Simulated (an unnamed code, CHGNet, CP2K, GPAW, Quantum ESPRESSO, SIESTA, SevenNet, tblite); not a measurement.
# Running random cubic perovskite-type alloy of BaTiO3 and PbTiO3 (40 atoms) with SIESTA

Aim: run random cubic perovskite-type alloy of BaTiO3 and PbTiO3 (40 atoms) in SIESTA and see how near its forces come to a plane-wave reference.

Program: SIESTA 5.4.2. Level of theory: the method is named at each step. Results are calculated unless marked as measured.

## Step 1: The structure

The cell holds 40 atoms: 4 Pb, 8 Ti, 24 O and 4 Ba. Its edges and angles: a = 7.970 Å, b = 7.970 Å, c = 7.970 Å, α = 90.0°, β = 90.0°, γ = 90.0°. It derives from BaTiO3 (cubic perovskite-type), repeated 2×2×2. Cubic perovskite-type BaTiO3, 2 x 2 x 2 conventional cells, 4 of 8 Ba sites given to Pb at random (x = 0.500), lattice by Vegard's rule (cell 3.985, 3.985, 3.985, 90, 90, 90); not relaxed, displaced by a Gaussian of 0.02 Å. Then every atom was moved at random, 0.03 Å r.m.s. a Cartesian component.

The yardstick, on the same geometry:

| Item | Value |
| --- | --- |
| method | Kohn-Sham DFT, PBE, PAW, plane waves (unnamed code); cutoff 420 eV, Γ point, fermi-dirac smearing of 0.05 eV; PAW set soft_2 |
| r.m.s. force component | 0.5212 eV/Å |
| longest force | 2.229 eV/Å |
| pressure | 3.394 GPa |
| gap (highest filled to lowest empty level) | 1.42 eV |
| SCF cycles | 8 |
| time | 2.6 s on 8 threads of Arm Neoverse V2, shared host |
| CPU time | 13 s |

## Step 2: PBE, DZP, shift 0.01 Ry, mesh 500 Ry

Method: Kohn-Sham DFT, PBE, PseudoDojo 0.4.1 norm-conserving pseudopotentials (converted to PSML), numerical atomic orbitals (DZP), diagonalisation.

The .psml files are PseudoDojo norm-conserving potentials that we converted to this format, checked against plane waves on the same files for H, C, O, Si, Ge and Ca alone.

input.fdf reads:

```
SystemLabel cell
NumberOfAtoms 40
NumberOfSpecies 4
%block ChemicalSpeciesLabel
  1 82 Pb
  2 22 Ti
  3 8 O
  4 56 Ba
%endblock ChemicalSpeciesLabel
LatticeConstant 1.0 Ang
%block LatticeVectors
  7.97000 0.00000 0.00000
  0.00000 7.97000 0.00000
  0.00000 0.00000 7.97000
%endblock LatticeVectors
PAO.BasisSize DZP
PAO.EnergyShift 0.01 Ry
XC.Functional GGA
XC.Authors PBE
MeshCutoff 500 Ry
%block kgrid_Monkhorst_Pack
  1 0 0 0.0
  0 1 0 0.0
  0 0 1 0.0
%endblock kgrid_Monkhorst_Pack
SolutionMethod diagon
OccupationFunction FD
ElectronicTemperature 580 K
SCF.Mixer.Method Pulay
SCF.Mixer.Weight 0.15
SCF.Mixer.History 8
SCF.Mix Hamiltonian
MaxSCFIterations 300
SCF.DM.Tolerance 1e-04
SCF.H.Tolerance 1.0e-3 eV
WriteForces T
Write.HirshfeldPop T
Write.VoronoiPop T
Write.DM F
Write.H F
XML.Write F
AtomicCoordinatesFormat Fractional
%block AtomicCoordinatesAndAtomicSpecies
  0.99432 0.99781 0.00549 1
  0.26314 0.24990 0.25064 2
  0.25613 0.25370 0.99204 3
  0.00210 0.24291 0.25572 3
  0.25448 0.00539 0.25688 3
  0.99299 0.99169 0.50889 1
  0.24573 0.24891 0.74954 2
  0.25321 0.24156 0.50303 3
  0.99630 0.24468 0.74413 3
  0.25259 0.98917 0.75009 3
  0.00045 0.50223 0.99963 4
  0.24658 0.74452 0.24683 2
  0.25182 0.75171 0.99592 3
  0.99625 0.74958 0.24756 3
  0.25367 0.50309 0.25076 3
  0.99603 0.50200 0.49913 1
  0.23788 0.74598 0.74545 2
  0.25870 0.74152 0.49872 3
  0.99511 0.74786 0.75195 3
  0.23996 0.49517 0.74551 3
  0.50126 0.99574 0.00168 1
  0.76004 0.24196 0.24193 2
  0.75933 0.25326 0.00116 3
  0.49538 0.24786 0.24453 3
  0.75447 0.99842 0.24873 3
  0.50240 0.00079 0.49992 4
  0.75547 0.24707 0.74861 2
  0.74985 0.24775 0.50664 3
  0.49162 0.24321 0.74306 3
  0.76037 0.99538 0.75922 3
  0.49584 0.49812 0.99670 4
  0.74933 0.74068 0.25637 2
  0.75444 0.74860 0.99630 3
  0.50128 0.74619 0.25313 3
  0.74722 0.49717 0.24334 3
  0.49596 0.49904 0.49611 4
  0.74876 0.74597 0.74409 2
  0.75772 0.75586 0.50193 3
  0.49706 0.74862 0.74667 3
  0.74422 0.49884 0.75612 3
%endblock AtomicCoordinatesAndAtomicSpecies
```

On the command line:

```sh
$ OMP_NUM_THREADS=1 mpirun -np 2 siesta < input.fdf > output.txt
```

What it wrote:

```text
Version         : 5.4.2
reinit: System Name:
reinit: System Label: cell
initatom: Reading input for the pseudopotentials and atomic orbitals ----------
Species number:   1 Atomic number:   82 Label: Pb
Species number:   2 Atomic number:   22 Label: Ti
Species number:   3 Atomic number:    8 Label: O
Species number:   4 Atomic number:   56 Label: Ba
Ground state valence configuration (from tables):   6s02  6p02  6d00  5f00
Ground state valence configuration (from tables):   4s02  4p00  3d02  4f00
Ground state valence configuration (from tables):   2s02  2p04  3d00  4f00
Ground state valence configuration (from tables):   6s02  6p00  5d00  4f00
---- Processing specs for species: Pb
GGA--PBE XC_GGA_X_PBE--XC_GGA_C_PBE pb
Semicore shell(s) with 10 electrons included in the valence for Pb
---- Processing specs for species: Ti
GGA--PBE XC_GGA_X_PBE--XC_GGA_C_PBE pb
Semicore shell(s) with  8 electrons included in the valence for Ti
---- Processing specs for species: O
GGA--PBE XC_GGA_X_PBE--XC_GGA_C_PBE pb
---- Processing specs for species: Ba
GGA--PBE XC_GGA_X_PBE--XC_GGA_C_PBE pb
Semicore shell(s) with  8 electrons included in the valence for Ba
Semicore shell(s): 5d
Fallback to non-perturbative polarization scheme for Pb
Please see the manual if this is not desired in principle
Semicore shell(s): 3s 3p
Fallback to non-perturbative polarization scheme for Ti
Please see the manual if this is not desired in principle
Semicore shell(s): 5s 5p
Fallback to non-perturbative polarization scheme for Ba
Please see the manual if this is not desired in principle
Pb pseudopotential only contains V_ls up to l=2 -- lmxkb reset.
Ti pseudopotential only contains V_ls up to l=2 -- lmxkb reset.
O pseudopotential only contains V_ls up to l=2 -- lmxkb reset.
Using PAO.SplitTailNorm
%block ChemicalSpeciesLabel
    1   82 Pb                      # Species index, atomic number, species label
    2   22 Ti                      # Species index, atomic number, species label
[... lines left out ...]
Total number of electrons:   336.000000
[... lines left out ...]
        0.000000    0.000000    7.970000
outcell: Cell vector modules (Ang)   :    7.970000    7.970000    7.970000
outcell: Cell angles (23,13,12) (deg):     90.0000     90.0000     90.0000
outcell: Cell volume (Ang**3)        :    506.2616
Gamma-point calculation with interaction between periodic images
Gamma-point calculation with interaction between periodic images
Some features might not work optimally:
Some features might not work optimally:
e.g. DM initialization from atomic data
e.g. DM initialization from atomic data
new_DM -- step:     1
Initializing Density Matrix...
Attempting to read DM from file... Failed...
DM filled with atomic data:
InitMesh: MESH = 108 x 108 x 108 = 1259712
InitMesh: Mesh cutoff (required, used) =   500.000   507.496 Ry
stepf: Fermi-Dirac step function
        iscf     Eharris(eV)        E_KS(eV)     FreeEng(eV)     dDmax    Ef(eV) dHmax(eV)
   scf:    1   -34078.450251   -34354.227450   -34354.227450  1.249576 -4.374444 15.895578
   scf:    2   -34487.578677   -34428.533957   -34428.533957  0.177498 -5.518030  9.503409
   scf:    3   -34423.845053   -34455.061712   -34455.092528  0.266708 -6.213787  5.205618
[...]
scf:   14   -34463.695915   -34463.695915   -34463.695935  0.000160 -6.135332  0.000921
   scf:   15   -34463.695915   -34463.695915   -34463.695935  0.000075 -6.135298  0.000427
SCF Convergence by DM+H criterion
max |DM_out - DM_in|         :     0.0000750334
max |H_out - H_in|      (eV) :     0.0004272822
SCF cycle converged after 15 iterations
Using DM_out to compute the final energy and forces
siesta: E_KS(eV) =           -34463.6959
siesta: E_KS - E_eggbox =    -34463.6959
siesta: Atomic forces (eV/Ang):
     1    0.096139   -0.215501   -0.095727
     2   -0.280083   -2.100135   -0.077977
     3   -0.627638   -0.162366    0.649978
[...]
39    1.091936   -0.120425    0.175441
    40    0.246637   -0.088733    0.002213
----------------------------------------
   Tot   -0.062003    0.058551   -0.041500
----------------------------------------
   Max    2.316528
   Res    0.594711    sqrt( Sum f_i^2 / 3N )
----------------------------------------
   Max    2.316528    constrained
Stress tensor Voigt[x,y,z,yz,xz,xy] (kbar):      -34.01      -29.84      -39.15       -0.19        0.35       -1.91
(Free)E + p*V (eV/cell)   -34452.8460
Target enthalpy (eV/cell)   -34463.6959
siesta: Program's energy decomposition (eV):
siesta: Ebs     =     -7092.323127
siesta: Eions   =     47592.697015
siesta: Ena     =      6345.921656
siesta: Ekin    =     16749.566945
siesta: Enl     =     -2707.218973
siesta: DEna    =       259.867411
siesta: DUscf   =        22.493063
siesta: Ex      =     -7036.254265
siesta: Ec      =      -505.374737
siesta: Exc     =     -7541.629002
siesta: Eharris =    -34463.695915
siesta: Etot    =    -34463.695915
siesta: FreeEng =    -34463.695935
siesta: Final energy (eV):
siesta:  Band Struct. =   -7092.323127
siesta:       Kinetic =   16749.566945
siesta:       Hartree =    7099.224846
siesta:         Exch. =   -7036.254265
siesta:         Corr. =    -505.374737
siesta:   Exch.-corr. =   -7541.629002
siesta:  Ion-electron =  -31050.785730
siesta:       Ion-ion =  -19720.072974
siesta:         Total =  -34463.695915
siesta:         Fermi =      -6.135298
siesta: Stress tensor (static) (eV/Ang**3):
siesta:    -0.021229   -0.001192    0.000217
siesta:    -0.001192   -0.018627   -0.000117
siesta:     0.000217   -0.000117   -0.024438
siesta: Cell volume =        506.261573 Ang**3
siesta: Pressure (static):
siesta:                Solid            Molecule  Units
siesta:           0.00023342         -0.00008396  Ry/Bohr**3
siesta:           0.02143138         -0.00770858  eV/Ang**3
siesta:          34.33686244        -12.35050553  kBar
    Orbital volume contribution        =          23.470386 eV
    (Free)E + p_basis*V_orbitals       =      -34440.225549 eV
    (Free)Eharris+ p_basis*V_orbitals  =      -34440.225549 eV
Hirshfeld Atomic Populations:
Atom #   charge [q] valence [e]  Species
     1     0.564111   13.435889  Pb
     2     0.437360   11.562640  Ti
     3    -0.309942    6.309942  O
     4    -0.295514    6.295514  O
     5    -0.306299    6.306299  O
     6     0.565980   13.434020  Pb
     7     0.434571   11.565429  Ti
[...]
11     0.324489    9.675511  Ba
    12     0.445087   11.554913  Ti
[...]
16     0.612873   13.387127  Pb
[...]
26     0.313443    9.686557  Ba
[...]
31     0.373074    9.626926  Ba
[...]
--------------------
 Total    -0.000012
Voronoi Atomic Populations:
Atom #   charge [q] valence [e]  Species
[...]
16     0.622881   13.377119  Pb
[...]
21     0.622641   13.377359  Pb
[...]
31     0.369184    9.630816  Ba
    32     0.548641   11.451359  Ti
[...]
36     0.373371    9.626629  Ba
    37     0.545148   11.454852  Ti
[...]
39    -0.366651    6.366651  O
    40    -0.340971    6.340971  O
--------------------
 Total    -0.000012
```

Hardware: 2 MPI ranks of Arm Neoverse V2, shared host.

Banners, paths, timers and routine set-up lines are dropped from the logs unmarked, and long logs keep their key lines alone; longer cuts are marked.

Compared with the plane-wave run:

| Quantity | Value |
| --- | --- |
| r.m.s. force component | 0.5947 eV/Å |
| r.m.s. difference of force components | 96.09 meV/Å |
| longest difference of force vectors | 510.1 meV/Å |
| force difference over r.m.s. force | 18.44 % |
| slope of forces against the reference's | 1.134 |
| correlation of force components | 0.9938 |
| gap (highest filled to lowest empty level) | 1.256 eV |
| gap difference | -0.1635 eV |
| pressure | 3.434 GPa |
| pressure difference | 0.0399 GPa |

Length of the force difference by element (eV/Å):

```
element  atoms   mean   most
     Ba      4   0.11   0.14
      O     24  0.094   0.16
     Pb      4  0.046  0.066
     Ti      8   0.29   0.51
```

Levels nearest the highest filled one (eV from it): -0.75, -0.63, -0.55, -0.51, -0.49, -0.25, -0.16, -0.13, -0.12, -0.06, -0.02, 0.00, 1.26, 1.29, 1.33, 1.35, 1.39, 1.42, 2.84, 2.88, 2.92, 2.94, 2.97, 2.98.

The surroundings of O18, picked at random, nearest first, numbered as they follow in the input and with coordinates relative to it.

```
atom      x      y      z  distance (Å)  Hirshfeld charge (e)     Fx     Fy  Fz (eV/Å)
 O18   0.00   0.00   0.00          0.00                 -0.30  -0.20   0.20      -0.34
Ti17  -0.17   0.04   1.97          1.97                  0.43  -0.32   1.52      -0.51
Ti12  -0.10   0.02  -2.01          2.01                  0.45  -0.64   0.51      -0.10
Ba36   1.89  -1.93  -0.02          2.70                  0.38   0.26  -0.33       0.58
 O39   1.90   0.06   1.98          2.74                 -0.32   1.09  -0.12       0.18
 O15  -0.04  -1.90  -1.98          2.74                 -0.30  -0.49   0.21       0.04
 O34   1.93   0.04  -1.96          2.75                 -0.31   0.46   0.46      -0.21
 O20  -0.15  -1.96   1.97          2.78                 -0.31   0.12   0.13       0.06
 O10  -0.05   1.97   2.00          2.81                 -0.30  -0.49  -0.25      -0.02
```

Forces lie 18 % from the reference's.

The difference per atom is largest on Ti (0.29 eV/Å on average, against 0.11 on Ba).

## Step 3: PBE, SZP, shift 0.01 Ry, mesh 500 Ry

Method: Kohn-Sham DFT, PBE, PseudoDojo 0.4.1 norm-conserving pseudopotentials (converted to PSML), numerical atomic orbitals (SZP), diagonalisation.

Changes to input.fdf since step 2:

```diff
@@ -15,3 +15,3 @@
 %endblock LatticeVectors
-PAO.BasisSize DZP
+PAO.BasisSize SZP
 PAO.EnergyShift 0.01 Ry
```

On the command line:

```sh
$ OMP_NUM_THREADS=1 siesta < input.fdf > output.txt
```

What it wrote:

```text
Version         : 5.4.2
reinit: System Name:
reinit: System Label: cell
initatom: Reading input for the pseudopotentials and atomic orbitals ----------
Species number:   1 Atomic number:   82 Label: Pb
Species number:   2 Atomic number:   22 Label: Ti
Species number:   3 Atomic number:    8 Label: O
Species number:   4 Atomic number:   56 Label: Ba
Ground state valence configuration (from tables):   6s02  6p02  6d00  5f00
Ground state valence configuration (from tables):   4s02  4p00  3d02  4f00
[... lines left out ...]
        iscf     Eharris(eV)        E_KS(eV)     FreeEng(eV)     dDmax    Ef(eV) dHmax(eV)
[... lines left out ...]
SCF Convergence by DM+H criterion
[... lines left out ...]
SCF cycle converged after 26 iterations
[... lines left out ...]
   Max    2.463614
[... lines left out ...]
   Max    2.463614    constrained
Stress tensor Voigt[x,y,z,yz,xz,xy] (kbar):      -60.81      -57.00      -65.55       -0.07        0.25       -2.53
[... lines left out ...]
siesta: FreeEng =    -34454.999070
[... lines left out ...]
siesta:         Fermi =      -5.779825
[... lines left out ...]
siesta:          61.11735944          9.45484724  kBar
    Orbital volume contribution        =          19.507321 eV
    (Free)E + p_basis*V_orbitals       =      -34435.491749 eV
    (Free)Eharris+ p_basis*V_orbitals  =      -34435.491749 eV
Hirshfeld Atomic Populations:
Atom #   charge [q] valence [e]  Species
     1     0.548581   13.451419  Pb
     2     0.426533   11.573467  Ti
     3    -0.312497    6.312497  O
     4    -0.298404    6.298404  O
     5    -0.308258    6.308258  O
     6     0.551758   13.448242  Pb
     7     0.426171   11.573829  Ti
[...]
11     0.389946    9.610054  Ba
    12     0.434316   11.565684  Ti
[...]
16     0.585227   13.414773  Pb
[...]
26     0.378784    9.621216  Ba
[...]
31     0.431331    9.568669  Ba
[...]
--------------------
 Total    -0.000015
Voronoi Atomic Populations:
Atom #   charge [q] valence [e]  Species
[...]
16     0.575463   13.424537  Pb
[...]
21     0.574799   13.425201  Pb
[...]
31     0.370278    9.629722  Ba
    32     0.504533   11.495467  Ti
[...]
36     0.375131    9.624869  Ba
    37     0.502480   11.497520  Ti
[...]
39    -0.335107    6.335107  O
    40    -0.311865    6.311865  O
--------------------
 Total    -0.000015
```

Numbers from this run, and their distance from the reference:

```
r.m.s. force component                           : 0.6425 eV/Å
r.m.s. difference of force components            : 154.9 meV/Å
longest difference of force vectors              : 744.1 meV/Å
force difference over r.m.s. force               : 29.73 %
slope of forces against the reference's          : 1.216
correlation of force components                  : 0.9861
gap (highest filled to lowest empty level) : 1.123 eV
gap difference                                   : -0.297 eV
pressure                                         : 6.112 GPa
pressure difference                              : 2.718 GPa
```

This is a coarse setting, run to see what it loses.

Against the first run (18 %), the force difference from the reference is 30 % (26 SCF steps against 15), with 408 basis functions against 572: the smaller basis costs accuracy.

## Step 4: PBE, SZ, shift 0.02 Ry, mesh 500 Ry

Method: Kohn-Sham DFT, PBE, PseudoDojo 0.4.1 norm-conserving pseudopotentials (converted to PSML), numerical atomic orbitals (SZ), diagonalisation.

Changes to input.fdf since step 3:

```diff
@@ -15,4 +15,4 @@
 %endblock LatticeVectors
-PAO.BasisSize SZP
-PAO.EnergyShift 0.01 Ry
+PAO.BasisSize SZ
+PAO.EnergyShift 0.02 Ry
 XC.Functional GGA
```

What it wrote:

```text
Version         : 5.4.2
reinit: System Name:
reinit: System Label: cell
initatom: Reading input for the pseudopotentials and atomic orbitals ----------
Species number:   1 Atomic number:   82 Label: Pb
Species number:   2 Atomic number:   22 Label: Ti
Species number:   3 Atomic number:    8 Label: O
Species number:   4 Atomic number:   56 Label: Ba
[... lines left out ...]
SCF Convergence by DM+H criterion
[... lines left out ...]
SCF cycle converged after 24 iterations
[... lines left out ...]
   Max    3.928393
[... lines left out ...]
   Max    3.928393    constrained
Stress tensor Voigt[x,y,z,yz,xz,xy] (kbar):      174.64      181.33      166.96       -0.23       -0.07       -3.60
[... lines left out ...]
siesta: FreeEng =    -34367.742801
[... lines left out ...]
siesta:         Fermi =      -2.916989
[... lines left out ...]
siesta:        -174.30975148       -224.92492944  kBar
[... lines left out ...]
     4    -0.314925    6.314925  O
     5    -0.323647    6.323647  O
     6     0.483361   13.516639  Pb
     7     0.463983   11.536017  Ti
[...]
11     0.613616    9.386384  Ba
    12     0.470583   11.529417  Ti
[...]
16     0.488155   13.511845  Pb
[...]
26     0.600117    9.399883  Ba
[...]
31     0.651561    9.348439  Ba
[...]
--------------------
 Total    -0.000007
Voronoi Atomic Populations:
Atom #   charge [q] valence [e]  Species
[...]
16     0.393028   13.606972  Pb
[...]
21     0.401146   13.598854  Pb
[...]
31     0.384077    9.615923  Ba
    32     0.416180   11.583820  Ti
[...]
36     0.389035    9.610965  Ba
    37     0.412792   11.587208  Ti
[...]
39    -0.280553    6.280553  O
    40    -0.261230    6.261230  O
--------------------
 Total    -0.000007
```

Compared with the plane-wave run:

```yaml
r_m_s_force_component: 0.8792 eV/Å
r_m_s_difference_of_force_components: 518.8 meV/Å
longest_difference_of_force_vectors: 2715 meV/Å
force_difference_over_r_m_s_force: 99.53 %
slope_of_forces_against_the_reference_s: 1.427
correlation_of_force_components: 0.8462
spacing_of_highest_filled_and_lowest_empty_level: 0.9406 eV
gap_difference: -0.4794 eV
pressure: -17.43 GPa
pressure_difference: -20.82 GPa
```

This is a coarse setting, run to see what it loses.

Against the first run (18 %), the force difference from the reference is 100 % (24 SCF steps against 15).

The difference per atom is largest on Ti (1.5 eV/Å on average, against 0.59 on O).

(Part 1 of 2 ends here.)

[Also dropped from logs without a mark: logging warnings of Python, and SIESTA's first energy breakdown and zero terms.]

[Logs are printed without paths, hosts, clocks, repeated set-up lines and the standing remarks that a program may print on its own settings, such as how far it seeks lower states.]

[Hosts, paths, dates, database ids (printed as entryN), source tags and the programs' standing remarks are cut or masked in the printed files.]

[This study's Quantum ESPRESSO runs used version 7.5.]
